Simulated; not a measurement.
# Simulated STM of Rh(100)-(3x1)-Bi surface alloy, part 2 of 3

Aim: Tersoff-Hamann images and vacuum spectra of Rh(100)-(3x1)-Bi surface alloy.

Plane-wave DFT, PBE, built-in PAW (the session's first sound run).

So far, work function, upper face (eV): step 2 (relaxing the slab) 4.23.

**3. Images and spectra**

This step: plane-wave DFT, PBE, built-in PAW; Tersoff-Hamann images.

In the Tersoff-Hamann model the current follows the density of the states between the Fermi level and the bias, at the tip's place. That density is a faint tail, so the mesh is dense, empty bands are added and converged tightly, and narrow windows give the spectrum.

input.yaml reads:

```yaml
crystal:
  lattice:
    - [8.0610173055, 0.0, 0.0]
    - [0.0, 2.6870057685, 0.0]
    - [0.0, 0.0, 23.096]
  atoms:
    - { symbol: Rh, position: [0.1666666667, 0.5, 0.3680290959] }
    - { symbol: Rh, position: [0.5000000017, 0.5, 0.3680290959] }
    - { symbol: Rh, position: [0.8333333317, 0.5, 0.3680290959] }
    - { symbol: Rh, position: [1.7e-09, 0.0, 0.4502944233] }
    - { symbol: Rh, position: [0.3333333317, 0.0, 0.4502944233] }
    - { symbol: Rh, position: [0.6666666667, 0.0, 0.4502944233] }
    - { symbol: Rh, position: [0.1666666667, 0.5, 0.5328400981] }
    - { symbol: Rh, position: [0.5026709291, 0.5, 0.5337337742] }
    - { symbol: Rh, position: [0.8306624042, 0.5, 0.5337337742] }
    - { symbol: Rh, position: [0.0044391037, 0.0, 0.6144570299] }
    - { symbol: Rh, position: [0.3288942296, 0.0, 0.6144570299] }
    - { symbol: Bi, position: [0.6666666667, 0.0, 0.63914432] }
kpoints:
  mp_grid: { grid: [8, 22, 1] }
hamiltonian:
  xc: pbe
scf:
  occupations: { method: fermi_dirac, width: 0.05 }
  convergence: { dr2_threshold: 1.0e-09 }
  n_extra_bands: 25
efield:
  axis: 3
  dipole_correction: true
  ramp_position: 0.97
  ramp_width: 0.06
output:
  band_densities:
    - { e_range: [-0.05, 0] }
    - { e_range: [-0.4, 0] }
    - { e_range: [-1.2, 0] }
    - { e_range: [0, 0.05] }
    - { e_range: [0, 0.4] }
    - { e_range: [0, 1.2] }
    - { e_range: [-2.0, -1.8] }
    - { e_range: [-1.8, -1.6] }
    - { e_range: [-1.6, -1.4] }
    - { e_range: [-1.4, -1.2] }
    - { e_range: [-1.2, -1.0] }
    - { e_range: [-1.0, -0.8] }
    - { e_range: [-0.8, -0.6] }
    - { e_range: [-0.6, -0.4] }
    - { e_range: [-0.4, -0.2] }
    - { e_range: [-0.2, 0.0] }
    - { e_range: [0.0, 0.2] }
    - { e_range: [0.2, 0.4] }
    - { e_range: [0.4, 0.6] }
    - { e_range: [0.6, 0.8] }
    - { e_range: [0.8, 1.0] }
    - { e_range: [1.0, 1.2] }
    - { e_range: [1.2, 1.4] }
    - { e_range: [1.4, 1.6] }
    - { e_range: [1.6, 1.8] }
    - { e_range: [1.8, 2.0] }
  band_residual_tolerance: 0.0001
  dos: { projected: true, e_range: [-5, 4] }
  write_potential: true
  write_density: true
  volumetric_format: npy
```

Started as:

```console
$ dft run input.yaml --threads 4 --pin off --max-ram 6144MiB --backend cpu --events-out ev --progress --plain --runs-dir out
```

Numbers of over 12 decimals in the logs are rounded to 6 here.

The log of the run:

```text
[...]
Crystal: 12 atoms, lattice volume = 500.259 Å³
Basis set: ecut = 420 eV, 9855 PW (Γ)
Bands: 126, of which v1, the nominal top of the filled ones, is band 101 counted from 1 (100 counted from 0)
Symmetry: 4 space group operations
[...]
k-points: 60 of 176
[...]
SCF iter   1: F=—  HF=-82822.525021 eV  |F-HF|=—  |Δ(HF+E_count)|=         —  Δρ=1.45e-2  dr2=1.29e1  ethr=1.77e-3  p=0.142 e·Å  D=5.14e-2 V/Å  ΔV_dip=-1.19 eV  dr2_dipole=4.64e0  V_vac-E_F(+/−)=3.68/4.86 eV  ⟨swp⟩=8.2  Hψ=34660  notcnv=0  defer=313
[...]
SCF iter  12: F=-82822.330519 eV  HF=-82822.330519 eV  |F-HF|=4.61e-9  |Δ(HF+E_count)|=   2.18e-8  Δρ=2.28e-7  dr2=5.06e-10  ethr=1.00e-12  p=0.096 e·Å  D=3.48e-2 V/Å  ΔV_dip=-0.80 eV  dr2_dipole=1.08e-10  V_vac-E_F(+/−)=4.25/5.05 eV  ⟨swp⟩=21.8  Hψ=32883  notcnv=0
SCF 1 converged in 12 iterations: F = -82822.330519 eV  dr2 = 5.06e-10
[...]
NSCF: frozen V_eff on 12 k-points
efield: sawtooth ramp at fractional position 0.9700 (kept from the solve that this one continues, or follows in the run), width 0.0600; the density the first Hamiltonian is built on has a dipole p = 0.096 e·Å; the dipole correction subtracts the counter field D = 3.48e-2 V/Å, which shifts the + side's vacuum level by -0.80 eV against the − side's; the planar-averaged density in the ramp window peaks in size at 3.7e-6 e/Å³
[...]
SCF converged after 12 iterations
Free energy (F): -82822.330519 eV
[...]
Internal energy: -82822.163554 eV  (E = F + TS)
E sigma→0 (E₀):  -82822.247037 eV
Entropy (-TS):   -0.166964 eV (-13.914 meV/atom)
Fermi energy:    4.509147 eV
Dipole field:    D = 0.034760 V/Å  (p = 0.096099 e·Å, saw-weighted, corrected)
Work function:   Φ+ = 4.2484 eV   Φ− = 5.0513 eV
[...]
--- Band table (eV; the first three rows and the last of 60) ---
  k-point 0: bands = [... 97 lower, 4.0162, 4.1883, 4.2342, 4.4443, 4.4550, 4.5980, 4.6262, 4.6622, ... 21 higher]
  k-point 1: bands = [... 97 lower, 4.0922, 4.1547, 4.2878, 4.3165, 4.4530, 4.4763, 4.6009, 4.6502, ... 21 higher]
  k-point 2: bands = [... 97 lower, 4.0499, 4.1698, 4.1892, 4.2382, 4.3816, 4.4648, 4.5060, 4.6614, ... 21 higher]
  k-point 59: bands = [... 97 lower, 4.7058, 4.7676, 4.7791, 4.9430, 5.1064, 5.3557, 5.5282, 5.6250, ... 21 higher]
--- Band densities, each state counted as filled ---
  window                                       electrons  max residual (eV)  cut levels
  e_range: [-0.05, 0]                           1.170455             3.9e-6           0
  e_range: [-0.4, 0]                            7.977273             3.9e-6           0
  e_range: [-1.2, 0]                           23.613636             3.9e-6           0
  e_range: [0, 0.05]                            1.011364             8.6e-6           0
  e_range: [0, 0.4]                             7.568182             4.5e-5           0
  e_range: [0, 1.2]                            17.465909             4.6e-5           0
  e_range: [-2, -1.8]                           3.625000             2.4e-6           0
  e_range: [-1.8, -1.6]                         3.181818             2.2e-6           0
  e_range: [-1.6, -1.4]                         3.659091             2.4e-6           0
  e_range: [-1.4, -1.2]                         4.011364             2.4e-6           0
  e_range: [-1.2, -1]                           3.840909             2.5e-6           0
  e_range: [-1, -0.8]                           3.761364             2.4e-6           0
  e_range: [-0.8, -0.6]                         3.909091             2.6e-6           0
  e_range: [-0.6, -0.4]                         4.125000             2.4e-6           0
  e_range: [-0.4, -0.2]                         3.920455             2.6e-6           0
  e_range: [-0.2, 0]                            4.056818             3.9e-6           0
  e_range: [0, 0.2]                             3.943182             3.2e-5           0
  e_range: [0.2, 0.4]                           3.625000             4.5e-5           0
  e_range: [0.4, 0.6]                           3.886364             4.6e-5           0
  e_range: [0.6, 0.8]                           3.636364             3.3e-5           0
  e_range: [0.8, 1]                             1.318182             3.3e-5           0
  e_range: [1, 1.2]                             1.056818             3.5e-5           0
  e_range: [1.2, 1.4]                           0.840909             3.5e-5           0
  e_range: [1.4, 1.6]                           1.000000             3.1e-5           0
  e_range: [1.6, 1.8]                           0.636364             3.2e-5           0
  e_range: [1.8, 2]                             0.965909             3.5e-5           0
```

Wall time 3.2 min (4 threads of Intel Xeon Platinum 8223CL at 3.00GHz (Skylake/Cascade Lake), shared host); peak memory 4.1 GiB; 12 min of CPU time.

Numbers from this step:

```
energy at zero smearing        : -82822.2470 eV
work function, upper face      : 4.248 eV
work function, lower face      : 5.051 eV
dipole along the normal        : 0.09610 e·Å
decay constant at -0.05 V      : 1.171 Å⁻¹
decay constant at -0.4 V       : 1.152 Å⁻¹
decay constant at -1.2 V       : 1.173 Å⁻¹
decay constant at +0.05 V      : 1.175 Å⁻¹
decay constant at +0.4 V       : 1.121 Å⁻¹
decay constant at +1.2 V       : 1.023 Å⁻¹
step between the vacuum levels : -0.8028 eV
```

Tip height over the top atom over a1 and a2. Constant current at the density 3.579e-06 e/Å^3, sample bias +0.05 V.

Values in Å, 12 rows by 16 columns, each cell a mean:
```
3.37 3.32 3.28 3.28 3.32 3.37 3.42 3.49 3.59 3.70 3.76 3.76 3.69 3.58 3.48 3.41
3.36 3.31 3.27 3.27 3.31 3.36 3.40 3.48 3.58 3.69 3.76 3.75 3.69 3.57 3.47 3.40
3.34 3.29 3.25 3.25 3.29 3.34 3.38 3.46 3.57 3.68 3.74 3.74 3.68 3.55 3.45 3.38
3.32 3.27 3.24 3.24 3.28 3.32 3.36 3.44 3.55 3.67 3.73 3.73 3.66 3.54 3.43 3.36
3.30 3.26 3.22 3.22 3.26 3.30 3.34 3.42 3.54 3.66 3.72 3.72 3.65 3.52 3.41 3.34
3.29 3.25 3.22 3.22 3.25 3.29 3.33 3.41 3.53 3.65 3.72 3.72 3.65 3.52 3.40 3.33
3.29 3.25 3.22 3.22 3.26 3.30 3.34 3.42 3.53 3.66 3.72 3.72 3.65 3.52 3.41 3.34
3.31 3.27 3.23 3.23 3.27 3.31 3.35 3.43 3.54 3.66 3.73 3.73 3.66 3.53 3.42 3.35
3.33 3.29 3.25 3.25 3.29 3.33 3.38 3.45 3.56 3.68 3.74 3.74 3.67 3.55 3.44 3.38
3.35 3.30 3.26 3.26 3.31 3.35 3.40 3.47 3.58 3.69 3.75 3.75 3.68 3.57 3.46 3.39
3.36 3.32 3.27 3.28 3.32 3.37 3.41 3.48 3.59 3.70 3.76 3.76 3.69 3.58 3.48 3.41
3.37 3.32 3.28 3.28 3.33 3.37 3.42 3.49 3.59 3.70 3.76 3.76 3.70 3.58 3.48 3.42
```
Columns: a1 from 0 to 0.963; rows upwards: a2 from 0 to 0.944.

Tip height over the top atom over a1 and a2. Constant current at the density 3.238e-05 e/Å^3, sample bias +0.4 V.

Values in Å, 12 rows by 16 columns, each cell a mean:
```
3.41 3.40 3.39 3.39 3.40 3.41 3.43 3.47 3.54 3.64 3.69 3.69 3.63 3.54 3.46 3.43
3.41 3.39 3.38 3.38 3.40 3.41 3.42 3.46 3.54 3.63 3.69 3.69 3.63 3.53 3.46 3.42
3.39 3.38 3.37 3.37 3.38 3.39 3.41 3.45 3.53 3.63 3.69 3.68 3.63 3.52 3.44 3.41
3.38 3.37 3.36 3.36 3.37 3.38 3.40 3.44 3.52 3.62 3.68 3.68 3.62 3.52 3.43 3.39
3.37 3.36 3.35 3.35 3.36 3.37 3.38 3.43 3.52 3.62 3.68 3.68 3.62 3.51 3.42 3.38
3.37 3.36 3.35 3.35 3.36 3.37 3.38 3.43 3.51 3.62 3.68 3.67 3.61 3.51 3.42 3.38
3.37 3.36 3.35 3.35 3.36 3.37 3.38 3.43 3.52 3.62 3.68 3.68 3.61 3.51 3.42 3.38
3.38 3.37 3.36 3.36 3.37 3.38 3.39 3.43 3.52 3.62 3.68 3.68 3.62 3.51 3.43 3.39
3.39 3.38 3.37 3.37 3.38 3.39 3.40 3.45 3.53 3.63 3.69 3.68 3.62 3.52 3.44 3.40
3.40 3.39 3.38 3.38 3.39 3.40 3.42 3.46 3.54 3.63 3.69 3.69 3.63 3.53 3.45 3.42
3.41 3.40 3.39 3.39 3.40 3.41 3.43 3.47 3.54 3.64 3.69 3.69 3.63 3.54 3.46 3.43
3.42 3.40 3.39 3.39 3.40 3.42 3.43 3.47 3.55 3.64 3.70 3.69 3.64 3.54 3.46 3.43
```
Columns: a1 from 0 to 0.963; rows upwards: a2 from 0 to 0.944.

Tip height over the top atom over a1 and a2. Constant current at the density 1.687e-04 e/Å^3, sample bias +1.2 V.

Ten even steps from '_' (3.17 Å) to '@' (3.81 Å):
```
......________......::--==++##%%@@@@@@@@@@%%##++==--::
....____________....::--==++##%%@@@@@@@@@@%%##++==--::
....____________....::--==++##%%@@@@@@@@@@%%##++==--::
....____________....::--==++**%%@@@@@@@@@@%%**++==--::
....____________....::::==++**##%%@@@@@@%%##**++==::::
..________________....::--++**##%%@@@@@@%%##**++--::..
..________________....::--++**##%%@@@@@@%%##**++--::..
..________________....::--++**##%%@@@@@@%%##**++--::..
..________________....::--++**##%%@@@@@@%%##**++--::..
..________________....::--++**##%%@@@@@@%%##**++--::..
..________________....::--++**##%%@@@@@@%%##**++--::..
..________________....::--++**##%%@@@@@@%%##**++--::..
....____________....::::==++**##%%@@@@@@%%##**++==::::
....____________....::--==++**%%@@@@@@@@@@%%**++==--::
....____________....::--==++##%%@@@@@@@@@@%%##++==--::
....____________....::--==++##%%@@@@@@@@@@%%##++==--::
......________......::--==++##%%@@@@@@@@@@%%##++==--::
......________......::--==++##%%@@@@@@@@@@%%##++==--::
```
Columns: a1 from 0 to 0.963; rows upwards: a2 from 0 to 0.944.

Tip height over the top atom over a1 and a2. Constant current at the density 4.840e-06 e/Å^3, sample bias -0.05 V.

Ten even steps from '_' (3.25 Å) to '@' (3.77 Å):
```
....................::::--==**##%%@@@@@@%%##**==--::::
........____..........::--==**##%%@@@@@@%%##**==--::..
......________........::--==**##%%@@@@@@%%##**==--::..
......________........::--==**##%%@@@@@@%%##**==--::..
....____________........::==**##%%@@@@@@%%##**==::....
..________________......::==**##%%@@@@@@%%##**==::....
____________________....::==++##%%@@@@@@%%##++==::....
____________________....::==++##%%@@@@@@%%##++==::....
______________________..::==++##%%@@@@@@%%##++==::..__
____________________....::==++##%%@@@@@@%%##++==::....
____________________....::==++##%%@@@@@@%%##++==::....
..________________......::==**##%%@@@@@@%%##**==::....
....____________........::==**##%%@@@@@@%%##**==::....
......________........::--==**##%%@@@@@@%%##**==--::..
......________........::--==**##%%@@@@@@%%##**==--::..
........____..........::--==**##%%@@@@@@%%##**==--::..
....................::::--==**##%%@@@@@@%%##**==--::::
....................::::--==**##%%@@@@@@%%##**==--::::
```
Columns: a1 from 0 to 0.963; rows upwards: a2 from 0 to 0.944.

Density over a1 and a2. Constant height 3.5 Å over the top atom, sample bias -0.05 V.

Ten even steps from '0' (2.84 × 1e-6 e/Å³) to '9' (9.48 × 1e-6 e/Å³):
```
000000000001124689998642110
000000000001124689998642110
000000000001124689998642110
000000000001124679997642110
000000000000124679997642100
000000000000124679997642100
000000000000124579997542100
000000000000124579997542100
000000000000124579997542100
000000000000124579997542100
000000000000124579997542100
000000000000124679997642100
000000000000124679997642100
000000000001124679997642110
000000000001124689998642110
000000000001124689998642110
000000000001124689998642110
000000000011124689998642111
```
Columns: a1 from 0 to 0.963; rows upwards: a2 from 0 to 0.944.

Local density of states 4 A over the top atom against energy, zero at the Fermi level; values in e/(Å³ eV):

```csv
energy (eV),mean over the cell,over Bi (atom 12),over Rh (atom 10)
-1.90,4.6e-6,7.0e-6,3.5e-6
-1.70,5.8e-6,1.3e-5,3.0e-6
-1.50,4.7e-6,8.0e-6,3.4e-6
-1.30,1.0e-5,1.8e-5,7.0e-6
-1.10,9.5e-6,1.1e-5,9.3e-6
-0.90,2.1e-5,2.0e-5,2.2e-5
-0.70,2.0e-5,2.6e-5,1.9e-5
-0.50,2.0e-5,2.4e-5,1.9e-5
-0.30,2.8e-5,4.1e-5,2.4e-5
-0.10,2.7e-5,4.2e-5,2.2e-5
-0.03,3.0e-5,5.4e-5,2.2e-5
0.03,2.2e-5,4.1e-5,1.6e-5
0.10,2.1e-5,3.4e-5,1.7e-5
0.30,3.2e-5,4.6e-5,2.7e-5
0.50,3.3e-5,4.6e-5,2.9e-5
0.70,6.2e-5,1.2e-4,3.9e-5
0.90,7.3e-5,1.5e-4,4.2e-5
1.10,8.4e-5,1.6e-4,5.5e-5
1.30,9.3e-5,1.6e-4,6.4e-5
1.50,1.2e-4,2.2e-4,7.8e-5
1.70,9.5e-5,1.9e-4,5.4e-5
1.90,1.6e-4,2.6e-4,1.3e-4
```

States from -0.4 to 0 eV. Planar mean of the window's density against height over the top atom:

```csv
height over the top atom (Å),planar mean of the window's density (e/Å³)
1.50,0.00272
1.75,0.00163
2.00,9.6e-4
2.25,5.6e-4
2.50,3.3e-4
2.75,1.9e-4
3.00,1.1e-4
3.25,6.1e-5
3.50,3.5e-5
3.75,2.0e-5
4.00,1.1e-5
4.25,6.2e-6
4.50,3.5e-6
4.75,1.9e-6
5.00,1.1e-6
5.25,6.0e-7
5.50,3.3e-7
5.75,1.9e-7
6.00,1.0e-7
6.25,5.8e-8
6.50,3.3e-8
6.75,1.8e-8
```

Projected DOS per atom over height of the atomic layer and energy from the Fermi level. Layers: Rh3 Rh3 Rh3 Rh2 Bi from below.

Ten even steps from '_' (0.15 states/eV) to '@' (2.43 states/eV), each cell a mean:
```
__________
__________
________..
________..
________..
________::
..______..
::::::::..
####**++..
##****##..
@@**++%%__
@@==++%%__
%%==**##__
%%====%%__
%%----##..
%%####@@..
######**..
====**==__
++==++++::
++++****--
==**++==..
--%%##::..
```
Columns: height of the atomic layer (Å) from 8.5 to 14.8 (not evenly spaced); rows upwards: energy from the Fermi level (eV) from -4.97 to 3.92.

Band density in the ca plane at fractional y = 0.000, with atoms of Rh and Bi within 0.2 Å of it.

Values in units of 1e-2 Å⁻³, 12 rows by 16 columns, each cell a mean:
```
0.0 0.1 0.1 1.3 2.4 0.1 0.1 2.3 2.4 0.2 0.0 0.0 0.0 0.0 0.0 0.0
0.0 0.1 0.1 0.2 0.3 0.0 0.1 0.3 0.4 0.1 0.0 0.0 0.0 0.0 0.0 0.0
0.0 0.1 0.1 0.5 1.1 0.0 0.1 0.1 0.1 0.1 0.0 0.0 0.0 0.0 0.0 0.0
0.0 0.1 0.1 2.8 4.6 0.2 0.0 0.2 0.1 0.2 0.0 0.0 0.0 0.0 0.0 0.0
0.0 0.1 0.1 1.8 3.4 0.2 0.0 0.1 0.1 0.1 0.0 0.0 0.0 0.0 0.0 0.0
0.0 0.1 0.1 0.3 0.5 0.0 0.1 0.1 0.1 0.1 0.0 0.0 0.0 0.0 0.0 0.0
0.0 0.1 0.1 0.3 0.7 0.0 0.1 0.6 0.7 0.1 0.0 0.0 0.0 0.0 0.0 0.0
0.0 0.1 0.1 2.0 3.5 0.2 0.1 3.6 3.4 0.3 0.0 0.0 0.0 0.0 0.0 0.0
0.0 0.1 0.1 1.1 2.7 0.1 0.1 3.3 2.4 0.2 0.0 0.0 0.0 0.0 0.0 0.0
0.1 0.1 0.1 0.2 0.4 0.0 0.1 0.3 0.4 0.1 0.0 0.0 0.0 0.0 0.0 0.0
0.0 0.1 0.1 0.4 0.8 0.1 0.1 0.8 0.8 0.1 0.0 0.0 0.0 0.0 0.0 0.0
0.0 0.1 0.1 1.9 3.8 0.2 0.1 4.5 3.2 0.3 0.0 0.0 0.0 0.0 0.0 0.0
```
Columns run along c (16.0 Å, from fractional 0.28 to 0.97 of the cell), rows up along a (8.1 Å). Atoms in or near the plane, at fractional coordinates: Rh at (0.45, 0.00), Rh at (0.45, 0.33), Rh at (0.45, 0.67), Rh at (0.61, 0.00), Rh at (0.61, 0.33), Bi at (0.64, 0.67).

Band density in the ca plane at fractional y = 0.000, with atoms of Rh and Bi within 0.2 Å of it.

Ten steps, logarithmic in the rise over the least value, from '0' (0.00 Å⁻³) to '9' (0.58 Å⁻³), each cell a mean:
```
00111111367876310026888753210000000000000000
01122211245653111113567542100000000000000000
01122211123421011101244321100000000000000000
01222221112211012110122211000000000000000000
01122221124432111111111111100000000000000000
00111111246754211111111111110000000000000000
00111111367876310001111211210000000000000000
00011101478886310001111211210000000000000000
00111111246764211111111111110000000000000000
01122221124532111111111111100000000000000000
01222221112211011110122211100000000000000000
01122211123321012111244321100000000000000000
01122211235653111112466532100000000000000000
00111111367865210025788753210000000000000000
00111111478986310036999864210000000000000000
00111111356765210025787753210000000000000000
00112111135642111113566543100000000000000000
01122211112321111111233332100000000000000000
01122211112221111111222322100000000000000000
00112211124542111112565442100000000000000000
00111111356765211025787753210000000000000000
00111111478986310036999864210000000000000000
```
Columns run along c (16.0 Å, from fractional 0.28 to 0.97 of the cell), rows up along a (8.1 Å). Atoms in or near the plane, at fractional coordinates: Rh at (0.45, 0.00), Rh at (0.45, 0.33), Rh at (0.45, 0.67), Rh at (0.61, 0.00), Rh at (0.61, 0.33), Bi at (0.64, 0.67).

(Part 2 of 3 ends here.)

[Logs are printed without paths, hosts, clocks, repeated set-up lines and the standing remarks that a program may print on its own settings, such as how far it seeks lower states.]

[Hosts, paths, dates, database ids (printed as entryN), source tags and the programs' standing remarks are cut or masked in the printed files.]
